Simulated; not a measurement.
(KCl)2(SnTe)2 [001] superlattice, started as rocksalt type: from the cell to its phonons. Symmetry: P4/nmm, No. 129, tetragonal system. Conventional cell: a = 4.451 Å, b = 4.451 Å, c = 12.930 Å, α = 90.00°, β = 90.00°, γ = 90.00°. Cl has 5 K at 3.11 to 3.15 Å nearest. Nearest to K lie 5 Cl at 3.11 to 3.15 Å and 1 Te at 3.47 Å. Sn has 5 Te at 2.96 to 3.15 Å nearest. Nearest to Te lie 5 Sn at 2.96 to 3.15 Å and 1 K at 3.47 Å. Farther neighbours and most contacts between anions are not listed. The calculation used DFT PBEsol, scalar-relativistic, plane waves, PAW, with cutoff 420 eV, 8×8×2 k-mesh, fixed occupations in one of its runs. The space group after relaxation (within 0.01 Å) is P4/nmm, the volume per atom is 32.0 Å³ and the gap on the k-mesh is 0.845 eV. The highest optical mode at the zone centre (no LO-TO term) is 143 cm⁻¹, the lowest optical zone-centre mode is 6.5 cm⁻¹ and the imaginary modes at Γ (the only wavevector solved) are none. It took 5 runs, 46 min in all on 8 threads of Arm Neoverse V1, shared host (the runs of this entry). The structure is stable against zone-centre distortions, since no mode there is imaginary; runs at other wavevectors are not part of this account. Without the field, the optical modes at Γ span 6 to 143 cm⁻¹. The structure was built from a prototype and need not be the compound's stable phase. An optical mode within 15 cm⁻¹ of zero is at the mercy of small errors in the force constants, and even its sign is uncertain. Spin-orbit coupling is left out, which can matter for the heavy elements here. The starting cell was built on a prototype and not taken from a measurement, so the phase need not exist. These are harmonic frequencies at zero temperature: anharmonic shifts, linewidths and thermal expansion are left out.

```
Cl K Sn Te
1.0
     3.14742    3.14742    0.00000
    -3.14742    3.14742    0.00000
     0.00000    0.00000   12.92982
Cl K Sn Te
2 2 2 2
Direct
  0.50000 0.50000 0.00004
  0.00000 0.00000 0.24996
  0.00000 0.00000 0.00954
  0.50000 0.50000 0.24046
  0.00000 0.00000 0.51252
  0.50000 0.50000 0.73748
  0.50000 0.50000 0.50846
  0.00000 0.00000 0.74154
```

[Logs are printed without paths, hosts, clocks, repeated set-up lines and the standing remarks that a program may print on its own settings, such as how far it seeks lower states.]

[Hosts, paths, dates, database ids (printed as entryN), source tags and the programs' standing remarks are cut or masked in the printed files.]
